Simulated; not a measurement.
# Phonon-limited resistivity of Ba (Im-3m), part 2 of 3

Aim: how strongly do electrons couple to phonons in Ba (Im-3m), and what resistivity does that give?

DFT PBE, scalar-relativistic, plane waves, PAW; PAW set soft_1.

So far, coupling constant λ: step 3 (coupling and resistivity: q 2×2×2, k 6×6×6, scattering …) 0.249. Also resistivity at 300 K (μΩ cm): step 3 32.9. The relaxed cell has a = 5.013 Å (conventional setting).

### 4. Resistivity: q 3×3×3, k 9×9×9, scattering 12×12×12

The next rung changes the q mesh, which sets the reach of the force constants and couplings; the k mesh of the density and its response; the phonon self-energy between the q points, now taken in.

input.yaml reads:

```yaml
crystal:
  lattice:
    - [-2.5065, 2.5065, 2.5065]
    - [2.5065, -2.5065, 2.5065]
    - [2.5065, 2.5065, -2.5065]
  atoms:
    - { symbol: Ba, position: [0.0, 0.0, 0.0] }
kpoints:
  mp_grid: { grid: [9, 9, 9] }
hamiltonian:
  xc: pbe
  pseudopotentials: { kind: paw, paw: { folder: soft_1 } }
scf:
  occupations: { method: methfessel_paxton, width: 0.2 }
output:
  eigenvalues: true
phonons:
  method: dfpt
  qmesh: [3, 3, 3]
  temperatures: { t_max: 1000, t_step: 50 }
  qpath:
    path:
      - [[0.0, 0.0, 0.0], [0.5, -0.5, 0.5], [0.0, 0.0, 0.5], [0.0, 0.0, 0.0], [0.25, 0.25, 0.25], [0.5, -0.5, 0.5]]
      - [[0.25, 0.25, 0.25], [0.0, 0.0, 0.5]]
    npoints: 6
  electrical_resistivity:
    mesh: [12, 12, 12]
    temperatures: [20.0, 50.0, 80.0, 100.0, 150.0, 200.0, 273.0, 300.0, 400.0, 500.0, 600.0, 800.0]
  superconductivity: { mesh: [12, 12, 12] }
```

Command:

```console
$ dft run input.yaml --threads 16 --pin off --max-ram 92160MiB --backend cuda --events-out ev --progress --plain --runs-dir out --max-vram 78GiB
```

Numbers of over 12 decimals in the logs are rounded to 6 here.

Output:

```text
[...]
Crystal: 1 atoms, lattice volume = 62.989 Å³
Basis set: ecut = 420 eV, 1253 PW (Γ), exchange–correlation on 60×60×60 points (8 copies of the dense FFT grid, shifted against one another)
Bands: 9, of which v1, the nominal top of the filled ones, is band 5 counted from 1 (4 counted from 0)
Symmetry: 48 space group operations
k-points: 35 of 729
[...]
0.13      0.000         0.000    none_found    none_found    none_found    none_found     none_found
      0.14      0.000         0.000    none_found    none_found    none_found    none_found     none_found
      0.16      0.000         0.000    none_found    none_found    none_found    none_found     none_found
      0.20          -             -    none_found    none_found    none_found    none_found     none_found
  none_found: no transition down to 0.1 K
[...]
vibrations of 27 cells: unjudged by the run; compare a larger repeat
[...]
[key lines of the parts left out:]
SCF converged after 7 iterations
```

Run time: 16 s. Hardware: 1 × NVIDIA GB200 with 16 threads of Arm Neoverse V2, shared host; peak memory 3.5 GiB; 1.9 min of CPU time.

This step gave:

```yaml
zero_point_energy: 0.009380 eV/cell
highest_frequency_solved_or_plainly_interpolated: 75 cm⁻¹
resistivity_at_300_k: 29.13 μΩ cm
coupling_constant_lambda: 0.2146
density_of_states_at_the_fermi_level: 0.5742 states/eV a spin and cell
log_mean_phonon_energy_omega_log: 4.863 meV
transport_coupling_constant_lambda_tr: 0.2044, 0.2044, 0.2044 (xx, yy, zz)
drude_plasma_energy: 2.761, 2.761, 2.761 eV (xx, yy, zz)
resistivity_times_mean_free_path: 26.17, 26.17, 26.17 × 10⁻¹⁶ Ω m² (xx, yy, zz)
second_moment_phonon_energy_omega: 5.586 meV
coupling_lambda_by_branch: 0.13, 0.0471, 0.0372 (branches by rank of frequency)
```

Resistivity, by row:

```
T (K)  ρ_xx (μΩ cm)    ρ_yy    ρ_zz  ρ by Ziman's lowest order, mean  ρ by relaxation times, mean  within 2 % of the coarser mesh
   20        0.7209  0.7209  0.7209                            1.034                       0.7405                              no
   50         4.001   4.001   4.001                            4.681                         3.92                              no
   80         7.115   7.115   7.115                            8.179                        6.948                              no
  100          9.12    9.12    9.12                            10.45                          8.9                              no
  150         14.06   14.06   14.06                            16.09                        13.72                              no
  200         19.02   19.02   19.02                            21.75                        18.55                              no
  273         26.36   26.36   26.36                             30.2                        25.73                              no
  300         29.13   29.13   29.13                             33.4                        28.43                              no
  400         39.63   39.63   39.63                            45.62                        38.66                              no
  500          50.5    50.5    50.5                            58.44                        49.25                              no
  600         61.71   61.71   61.71                            71.78                        60.11                              no
  800         84.84   84.84   84.84                            100.1                        82.38                              no
```

By its own test the run is not converged in the mesh. λ = 0.215 and 29.1 μΩ cm at 300 K, against 0.249 and 32.9 in the run with q 2×2×2, k 6×6×6, scattering 12×12×12 (-13.7 % and -11.5 %). The run's own test puts 12 % between its two finest meshes on the component of the resistivity at 300 K that moves most, more than that change; on the next coarser mesh the mean ρ changes by -13.3 % between the two runs, against -11.5 % on the finest. By the run's own test λ moves by 18 % between its two finest scattering meshes.

### 5. Coupling and resistivity: q 4×4×4, k 12×12×12, scattering 16×16×16

The next rung changes the q mesh, which sets the reach of the force constants and couplings; the k mesh of the density and its response; the scattering mesh, which samples the Fermi surface.

input.yaml, the sections that differ from step 4:

```yaml
kpoints:
  mp_grid: { grid: [12, 12, 12] }
phonons:
  method: dfpt
  qmesh: [4, 4, 4]
  temperatures: { t_max: 1000, t_step: 50 }
  qpath:
    path:
      - [[0.0, 0.0, 0.0], [0.5, -0.5, 0.5], [0.0, 0.0, 0.5], [0.0, 0.0, 0.0], [0.25, 0.25, 0.25], [0.5, -0.5, 0.5]]
      - [[0.25, 0.25, 0.25], [0.0, 0.0, 0.5]]
    npoints: 6
  electrical_resistivity:
    mesh: [16, 16, 16]
    temperatures: [20.0, 50.0, 80.0, 100.0, 150.0, 200.0, 273.0, 300.0, 400.0, 500.0, 600.0, 800.0]
  superconductivity: { mesh: [16, 16, 16] }
# crystal, hamiltonian, scf, output: as in step 4
```

Output:

```text
[...]
Crystal: 1 atoms, lattice volume = 62.989 Å³
Basis set: ecut = 420 eV, 1253 PW (Γ), exchange–correlation on 60×60×60 points (8 copies of the dense FFT grid, shifted against one another)
Bands: 9, of which v1, the nominal top of the filled ones, is band 5 counted from 1 (4 counted from 0)
Symmetry: 48 space group operations
k-points: 72 of 1728
[...]
0.13      0.000         0.000    none_found    none_found    none_found    none_found     none_found
      0.14      0.000         0.000    none_found    none_found    none_found    none_found     none_found
      0.16      0.000         0.000    none_found    none_found    none_found    none_found     none_found
      0.20      0.000         0.000    none_found    none_found    none_found    none_found     none_found
  none_found: no transition down to 0.1 K
[...]
vibrations of 64 cells: unjudged by the run; compare a larger repeat
[...]
[key lines of the parts left out:]
SCF converged after 9 iterations
```

It took 30 s on 1 × NVIDIA GB200 with 16 threads; peak memory 6.8 GiB; 4 min of CPU time.

This step gave:

- zero point energy: 0.009403 eV/cell
- highest frequency, solved or plainly interpolated: 75.21 cm⁻¹
- Debye temperature (second moment): 99 K
- resistivity at 300 K: 29.5 μΩ cm
- coupling constant λ: 0.2379
- density of states at the Fermi level: 0.6013 states/eV a spin and cell
- log mean phonon energy ħω_log: 4.876 meV
- transport coupling constant λ_tr: 0.2188, 0.2188, 0.2188 (xx, yy, zz)
- Drude plasma energy: 2.801, 2.801, 2.801 eV (xx, yy, zz)
- resistivity times mean free path: 25.32, 25.32, 25.32 × 10⁻¹⁶ Ω m² (xx, yy, zz)
- second-moment phonon energy ħω₂: 5.614 meV
- coupling λ by branch: 0.141, 0.0543, 0.0426 (branches by rank of frequency)

The Eliashberg function α²F has structure finer than the step of the table below, so its rows give means over 0.25 meV, whole bins alone (the curve runs from 0.036 to 9.3 meV). Peaks (meV: height): α²F 4.851: 0.117, 6.893: 0.187, 8.571: 0.184; α²F tr 4.486: 0.112, 6.893: 0.195, 8.571: 0.212.

The Eliashberg function α²F by phonon energy; means over each step:

```
phonon energy (meV)      α²F   α²F tr
               0.25   9.4e-6        0
               0.50   2.2e-4   4.6e-5
               0.75   5.2e-4   1.7e-4
               1.00  0.00114   4.2e-4
               1.25  0.00209   8.7e-4
               1.50  0.00363  0.00173
               1.75  0.00575  0.00287
               2.00  0.00788  0.00433
               2.25   0.0102  0.00583
               2.50   0.0142  0.00855
               2.75   0.0209   0.0137
               3.00   0.0544   0.0338
               3.25   0.0945   0.0610
               3.50   0.0989   0.0752
               3.75    0.102   0.0875
               4.00    0.105   0.0967
               4.25    0.111    0.107
               4.50    0.114    0.111
               4.75    0.116    0.110
               5.00    0.109    0.100
               5.25   0.0797   0.0803
               5.50   0.0692   0.0726
               5.75   0.0660   0.0711
               6.00   0.0674   0.0740
               6.25   0.0752   0.0838
               6.50    0.116    0.125
               6.75    0.148    0.165
               7.00    0.136    0.140
               7.25   0.0986   0.0923
               7.50   0.0822   0.0693
               7.75   0.0824   0.0695
               8.00   0.0820   0.0797
               8.25   0.0973    0.107
               8.50    0.149    0.170
               8.75    0.109    0.123
               9.00   0.0637   0.0714
```

By its own test the run is not converged in the mesh. λ = 0.238 and 29.5 μΩ cm at 300 K, against 0.215 and 29.1 in the run with q 3×3×3, k 9×9×9, scattering 12×12×12 (+10.9 % and +1.3 %). The run's own test puts 16 % between its two finest meshes on the component of the resistivity at 300 K that moves most, more than that change.

### 6. Electron–phonon run: q 4×4×4, k 16×16×16, scattering 20×20×20

The next rung changes the k mesh of the density and its response; the scattering mesh, which samples the Fermi surface.

Edit input.yaml of step 5 so:

```diff
@@ -8,3 +8,3 @@
 kpoints:
-  mp_grid: { grid: [12, 12, 12] }
+  mp_grid: { grid: [16, 16, 16] }
 hamiltonian:
@@ -26,4 +26,4 @@
   electrical_resistivity:
-    mesh: [16, 16, 16]
+    mesh: [20, 20, 20]
     temperatures: [20.0, 50.0, 80.0, 100.0, 150.0, 200.0, 273.0, 300.0, 400.0, 500.0, 600.0, 800.0]
-  superconductivity: { mesh: [16, 16, 16] }
+  superconductivity: { mesh: [20, 20, 20] }
```

Output:

```text
[...]
Crystal: 1 atoms, lattice volume = 62.989 Å³
Basis set: ecut = 420 eV, 1253 PW (Γ), exchange–correlation on 60×60×60 points (8 copies of the dense FFT grid, shifted against one another)
Bands: 9, of which v1, the nominal top of the filled ones, is band 5 counted from 1 (4 counted from 0)
Symmetry: 48 space group operations
k-points: 145 of 4096
[...]
0.13      0.000         0.000    none_found    none_found    none_found    none_found     none_found
      0.14      0.000         0.000    none_found    none_found    none_found    none_found     none_found
      0.16      0.000         0.000    none_found    none_found    none_found    none_found     none_found
      0.20      0.000         0.000    none_found    none_found    none_found    none_found     none_found
  none_found: no transition down to 0.1 K
[...]
vibrations of 64 cells: unjudged by the run; compare a larger repeat
[...]
[key lines of the parts left out:]
SCF converged after 9 iterations
```

It took 37 s on 1 × NVIDIA GB200 with 16 threads; peak memory 6.7 GiB; 5.7 min of CPU time.

Numbers from this step:

| Item | Value |
| --- | --- |
| highest frequency, solved or plainly interpolated | 75.31 cm⁻¹ |
| resistivity at 300 K | 29.44 μΩ cm |
| coupling constant λ | 0.2286 |
| density of states at the Fermi level | 0.5893 states/eV a spin and cell |
| log mean phonon energy ħω_log | 4.872 meV |
| transport coupling constant λ_tr | 0.2105, 0.2105, 0.2105 (xx, yy, zz) |
| Drude plasma energy | 2.789, 2.789, 2.789 eV (xx, yy, zz) |
| resistivity times mean free path | 25.6, 25.6, 25.6 × 10⁻¹⁶ Ω m² (xx, yy, zz) |
| second-moment phonon energy ħω₂ | 5.611 meV |
| coupling λ by branch | 0.136, 0.0525, 0.0404 (branches by rank of frequency) |

By its own test the run is not converged in the mesh. λ = 0.229 and 29.4 μΩ cm at 300 K, against 0.238 and 29.5 in the run with q 4×4×4, k 12×12×12, scattering 16×16×16 (-3.9 % and -0.2 %).

### 7. Coupling and resistivity: q 4×4×4, k 16×16×16, scattering 28×28×28

The next rung changes the scattering mesh, which samples the Fermi surface.

Edit input.yaml of step 6 so:

```diff
@@ -26,4 +26,4 @@
   electrical_resistivity:
-    mesh: [20, 20, 20]
+    mesh: [28, 28, 28]
     temperatures: [20.0, 50.0, 80.0, 100.0, 150.0, 200.0, 273.0, 300.0, 400.0, 500.0, 600.0, 800.0]
-  superconductivity: { mesh: [20, 20, 20] }
+  superconductivity: { mesh: [28, 28, 28] }
```

Output:

```text
[...]
Crystal: 1 atoms, lattice volume = 62.989 Å³
Basis set: ecut = 420 eV, 1253 PW (Γ), exchange–correlation on 60×60×60 points (8 copies of the dense FFT grid, shifted against one another)
Bands: 9, of which v1, the nominal top of the filled ones, is band 5 counted from 1 (4 counted from 0)
Symmetry: 48 space group operations
k-points: 145 of 4096
[...]
0.20      0.000         0.000    none_found    none_found    none_found    none_found     none_found
  none_found: no transition down to 0.1 K
[...]
converged in the mesh: between neighbouring meshes, the two finest first, λ moves by 0.42 % and 10.04 % and the anisotropic transition temperature over the full bandwidth at μ* = 0.13 by nothing (neither mesh has one) and nothing (neither mesh has one); converged means that the two finest part by at most 2.00 % and 5.00 %
  vibrations of 64 cells: unjudged by the run; compare a larger repeat
[...]
[key lines of the parts left out:]
SCF converged after 9 iterations
```

The job ended after 66 s (1 × NVIDIA GB200 with 16 threads; peak memory 6.8 GiB).

This step gave:

- resistivity at 300 K: 29.36 μΩ cm
- coupling constant λ: 0.2295
- density of states at the Fermi level: 0.5924 states/eV a spin and cell
- log mean phonon energy ħω_log: 4.88 meV
- transport coupling constant λ_tr: 0.2111, 0.2111, 0.2111 (xx, yy, zz)
- Drude plasma energy: 2.79, 2.79, 2.79 eV (xx, yy, zz)
- resistivity times mean free path: 25.5, 25.5, 25.5 × 10⁻¹⁶ Ω m² (xx, yy, zz)
- second-moment phonon energy ħω₂: 5.627 meV
- coupling λ by branch: 0.135, 0.0529, 0.0412 (branches by rank of frequency)

Solved on the 4×4×4 mesh alone; all other wavevectors are interpolated. The phonon branches at the labelled points (cm⁻¹):

```csv
point,branch 1,branch 2,branch 3
Γ,0,0,0
halfway,47,51,51
H,75,75,75
halfway,48,63,75
N,24,52,75
halfway,18,36,52
Γ,0,0,0
halfway,34,34,61
P,56,56,56
halfway,42,68,68
H,75,75,75
jump to P,56,56,56
halfway,39,55,69
N,24,52,75
```

The phonon branches as a text plot (rows in cm⁻¹):

```
     74 |           ************                        ***   ***
     71 |         **  *                                *     *
     67 |              **                   **       ** **
     64 |       **       *      *             **   **       *
     61 |              **                 **     **        *
     58 |       **        *
     55 |                  **                   *      *   ****
     52 |     **             *** **           **           *   **
     49 |                *
     45 |     **                *        *       **         *
     42 |                                   **       **
     39 |                                          **        *
     36 |   **            *      ***
     33 |   **                            **                  *
     30 |
     27 |                  **      *                           *
     24 |                    ***       ***                      *
     20 | **                    *
     17 | **                     ** *
     14 |                          **
     11 |                              **
      8 |                           *
      5 |
      2 |*                           **
         Γ           H       N        Γ         P        H|P    N
```

By its own test the run is not converged in the mesh. λ = 0.230 and 29.4 μΩ cm at 300 K, against 0.229 and 29.4 in the run with q 4×4×4, k 16×16×16, scattering 20×20×20 (+0.4 % and -0.3 %).

[end of part 2 of 3]

[Logs are printed without paths, hosts, clocks, repeated set-up lines and the standing remarks that a program may print on its own settings, such as how far it seeks lower states.]

[Hosts, paths, dates, database ids (printed as entryN), source tags and the programs' standing remarks are cut or masked in the printed files.]
